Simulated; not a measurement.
Computed results, one entry a study.

**Convergence of a linear-scaling basis for C(111) slab, H on the bottom face (99 atoms)**

The cell holds 99 atoms: 90 C and 9 H. Its edges and angles: a = 7.567 Å, b = 7.567 Å, c = 21.842 Å, α = 90.0°, β = 90.0°, γ = 120.0°. It derives from C (diamond-structure). diamond-structure C (a = 3.567 A), (111) slab of 10 atomic planes, 3 x 3 surface cells, H on the broken bonds of the bottom face, 12 A of vacuum; displaced by a Gaussian of 0.02 A. Regions: slab, 90 atoms (90 C); hydrogen, 9 atoms (9 H). Vacuum lies along c.

| Item | Value |
| --- | --- |
| method | Kohn-Sham DFT, PBE+D4, PAW (set soft_2), plane waves (and 3 further levels or steps) |
| program | unnamed code |
| settings of one run | cutoff 420 eV, 2×2×1 k-mesh, Gaussian occupations, smearing width 0.05 eV, threads 4, repeats 1×1×1 |
| cost | 10 runs, 24 min in all on 4 threads of Intel Xeon 6975P-C (Granite Rapids), shared host (the runs of this entry) |
| notes | The program’s warnings: xc potential rough in thin density. 19 levels are partly filled, by over 2 % (on the run’s k-points): no clear gap opens at this level. Levels of broken or missing bonds inside a gap of the host would look the same. The geometry was built by rule, was displaced at random and isn’t relaxed at this level: its force components are 1.4 eV/Å r.m.s. Beside vacuum, support functions can miss their usual error bounds without a warning. The main run has no spin polarisation, so any moments at edges, vacancies or dangling bonds can’t form in it. The electron count is odd and the run has no spin polarisation. |
| free energy per atom | -229.4029 eV/atom |
| r.m.s. force component | 1.435 eV/Å |
| wall time of the 9 DFT runs | 24 min |

Against plane waves at 420 eV, the forces differ by 2.2 meV/Å (0.15 %) with support functions medium. At 99 atoms the fastest of the runs at a preset level, support functions low, takes roughly 3.0 times the time of plane waves (whose run also made extra analyses, so the like-for-like ratio is larger), in 26 SCF cycles against 27.

[Hosts, paths, dates, database ids (printed as entryN), source tags and the programs' standing remarks are cut or masked in the printed files.]
